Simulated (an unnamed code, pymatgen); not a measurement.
**What does LiCa4N3 look like in a diffractometer?**

```cif
data_sample
_cell_length_a 4.07810
_cell_length_b 4.07810
_cell_length_c 28.07779
_cell_angle_alpha 90.0000
_cell_angle_beta 90.0000
_cell_angle_gamma 120.0000
_space_group_name_H-M_alt 'R-3m'
_space_group_IT_number 166
loop_
_space_group_symop_operation_xyz
  'x,y,z'
  '-x,-y,-z'
  '-y,x-y,z'
  'y,-x+y,-z'
  '-x+y,-x,z'
  'x-y,x,-z'
  'y,x,-z'
  '-y,-x,z'
  'x-y,-y,-z'
  '-x+y,y,z'
  '-x,-x+y,-z'
  'x,x-y,z'
  'x+666667/1000000,y+333333/1000000,z+333333/1000000'
  '-x+666667/1000000,-y+333333/1000000,-z+333333/1000000'
  '-y+666667/1000000,x-y+333333/1000000,z+333333/1000000'
  'y+666667/1000000,-x+y+333333/1000000,-z+333333/1000000'
  '-x+y+666667/1000000,-x+333333/1000000,z+333333/1000000'
  'x-y+666667/1000000,x+333333/1000000,-z+333333/1000000'
  'y+666667/1000000,x+333333/1000000,-z+333333/1000000'
  '-y+666667/1000000,-x+333333/1000000,z+333333/1000000'
  'x-y+666667/1000000,-y+333333/1000000,-z+333333/1000000'
  '-x+y+666667/1000000,y+333333/1000000,z+333333/1000000'
  '-x+666667/1000000,-x+y+333333/1000000,-z+333333/1000000'
  'x+666667/1000000,x-y+333333/1000000,z+333333/1000000'
  'x+333333/1000000,y+666667/1000000,z+666667/1000000'
  '-x+333333/1000000,-y+666667/1000000,-z+666667/1000000'
  '-y+333333/1000000,x-y+666667/1000000,z+666667/1000000'
  'y+333333/1000000,-x+y+666667/1000000,-z+666667/1000000'
  '-x+y+333333/1000000,-x+666667/1000000,z+666667/1000000'
  'x-y+333333/1000000,x+666667/1000000,-z+666667/1000000'
  'y+333333/1000000,x+666667/1000000,-z+666667/1000000'
  '-y+333333/1000000,-x+666667/1000000,z+666667/1000000'
  'x-y+333333/1000000,-y+666667/1000000,-z+666667/1000000'
  '-x+y+333333/1000000,y+666667/1000000,z+666667/1000000'
  '-x+333333/1000000,-x+y+666667/1000000,-z+666667/1000000'
  'x+333333/1000000,x-y+666667/1000000,z+666667/1000000'
loop_
_atom_site_label
_atom_site_type_symbol
_atom_site_fract_x
_atom_site_fract_y
_atom_site_fract_z
_atom_site_occupancy
  Ca1 Ca 0.000000 0.000000 0.70515 1
  Ca2 Ca 0.000000 0.000000 0.87805 1
  N1 N 0.000000 0.000000 0.000000 1
  N2 N 0.000000 0.000000 0.78968 1
  Li1 Li 0.666667 0.333333 0.833333 1
```

A made-up structure: cell and coordinates come from a PBE relaxation of a made-up starting structure.

Q: Which lines appear with X-rays of λ = 0.4959 Å between 0° and 20°, and how strong are they (lines of intensity 0.1 or more; isotropic B of 1 Å² (Ca), 1.41 Å² (N) and 1.69 Å² (Li))?

```
2θ (°)   d (Å)      I     hkl
 3.036  9.3593    0.7     003
 6.074  4.6796    2.6     006
 8.115  3.5041   31.7     101
 8.303  3.4250   56.4     012
 9.015  3.1549    1.5     104
 9.117  3.1198    7.3     009
 9.515  2.9896   91.0     015
10.735  2.6507   62.1     107
11.432  2.4895    5.9     018
12.166  2.3398   34.3  0 0 12
12.955  2.1978   51.4  1 0 10
13.767  2.0688    4.7  0 1 11
13.969  2.0391  100.0     110
15.224  1.8719    0.1  0 0 15
15.245  1.8693    0.8     116
15.467  1.8426    1.1  1 0 13
16.176  1.7624    3.4     021
16.271  1.7521    6.9     202
16.347  1.7440    7.3  0 1 14
16.650  1.7125    0.5     024
16.706  1.7068    5.0     119
16.928  1.6845   17.3     205
17.650  1.6162   13.0     027
18.087  1.5775    1.3     208
18.155  1.5716    3.9  1 0 16
18.292  1.5599    0.1  0 0 18
18.564  1.5372   48.5  1 1 12
19.079  1.4961   16.4  0 1 17
19.096  1.4948   12.6  0 2 10
19.662  1.4522    1.4  2 0 11
```

The strongest lines are 110 at 13.97°, 015 at 9.52° and 107 at 10.73°. Calculated with pymatgen: kinematic powder X-ray diffraction, neutral independent atoms without anomalous dispersion, Lorentz-polarisation factor of an unpolarised beam without monochromator. In this Laue class inequivalent planes fall at the same angle; a line is named by one strong member, which may differ between radiations.

Intensity goes as |F|² × multiplicity × Lorentz-polarisation factor, with F = Σ f exp(−B s²) × Σ exp 2πi(hx + ky + lz) over the elements, s = sin θ/λ (f in electrons):

| hkl | s (Å⁻¹) | Ca: f·T × phase sum | N: f·T × phase sum | Li: f·T × phase sum | abs F | m | LP | I |
| --- | --- | --- | --- | --- | --- | --- | --- | --- |
| 110 | 0.245 | 12.28 × (12.00) | 3.58 × (9.00) | 1.47 × (3.00) | 183.9 | 6 | 132.3 | 100.0 |
| 009 | 0.160 | 15.05 × (1.49) | 5.03 × (7.69) | 1.78 × (-3.00) | 55.8 | 2 | 313.6 | 7.3 |
| 0 0 12 | 0.214 | 13.27 × (-11.67) | 4.08 × (-2.93) | 1.57 × (3.00) | 162.1 | 2 | 175.1 | 34.3 |

For 110, |F| is 100 % of what all atoms in phase would give; for 009 it is 24 %.

Q: Which lines appear with neutrons of λ = 2.41 Å between 10° and 110°, and how strong are they (lines of intensity 2 or more; no thermal factor)?

```tsv
2θ (°)	d (Å)	I	hkl
29.843	4.6796	2.7	006
40.227	3.5041	50.4	101
41.198	3.4250	33.0	012
44.908	3.1549	15.6	104
45.443	3.1198	26.9	009
47.539	2.9896	14.6	015
54.078	2.6507	3.9	107
61.995	2.3398	17.6	0 0 12
66.496	2.1978	60.6	1 0 10
72.451	2.0391	100.0	110
80.144	1.8719	4.7	0 0 15
80.275	1.8693	3.3	116
86.272	1.7624	16.4	021
86.906	1.7521	11.1	202
87.410	1.7440	34.1	0 1 14
89.440	1.7125	6.0	024
89.819	1.7068	62.9	119
91.340	1.6845	6.1	205
103.233	1.5372	62.8	1 1 12
107.301	1.4961	5.6	0 1 17
107.437	1.4948	39.6	0 2 10
```

The strongest lines are 110 at 72.45°, 119 at 89.82° and 1 1 12 at 103.23°. Calculated with pymatgen: kinematic powder neutron diffraction, constant wavelength, bound coherent scattering lengths of natural elements, Lorentz factor 1/(sin² θ cos θ), nuclear scattering alone. In this Laue class inequivalent planes fall at the same angle; a line is named by one strong member, which may differ between radiations.

Intensity goes as |F|² × multiplicity × Lorentz factor, with F = Σ b exp(−B s²) × Σ exp 2πi(hx + ky + lz) over the elements, s = sin θ/λ (b in fm):

| hkl | s (Å⁻¹) | Ca: b·T × phase sum | N: b·T × phase sum | Li: b·T × phase sum | abs F | m | L | I |
| --- | --- | --- | --- | --- | --- | --- | --- | --- |
| 110 | 0.245 | 4.70 × (12.00) | 9.36 × (9.00) | -1.90 × (3.00) | 134.9 | 6 | 3.5 | 100.0 |
| 012 | 0.146 | 4.70 × (-4.84) | 9.36 × (-2.27) | -1.90 × (3.00) | 49.7 | 6 | 8.6 | 33.0 |
| 101 | 0.143 | 4.70 × (2.65) | 9.36 × (4.48) | -1.90 × (-3.00) | 60.1 | 6 | 9.0 | 50.3 |

For 110, |F| is 92 % of what all atoms in phase would give; for 012 it is 34 %.

Scattering powers: Ca Z = 20, b = 4.7 fm, N Z = 7, b = 9.36 fm and Li Z = 3, b = -1.9 fm. Li scatters neutrons with a negative length.

Run times and hardware (LiCa4N3), all on 4 threads of Intel Xeon Platinum 8581C at 2.30GHz (Emerald Rapids), shared host:

| program | run | level | atoms | k-mesh | cutoff | wall time |
| --- | --- | --- | --- | --- | --- | --- |
| pymatgen | X-ray powder pattern | – | – | – | – | 1.1 s |
| pymatgen | neutron powder pattern | – | – | – | – | 1 s |
| unnamed code | cell relaxation | PBE | 8 | 7×7×7 | 420 eV | 29 s |

[Logs are printed without paths, hosts, clocks, repeated set-up lines and the standing remarks that a program may print on its own settings, such as how far it seeks lower states.]

[A formula made up here can match a known compound.]
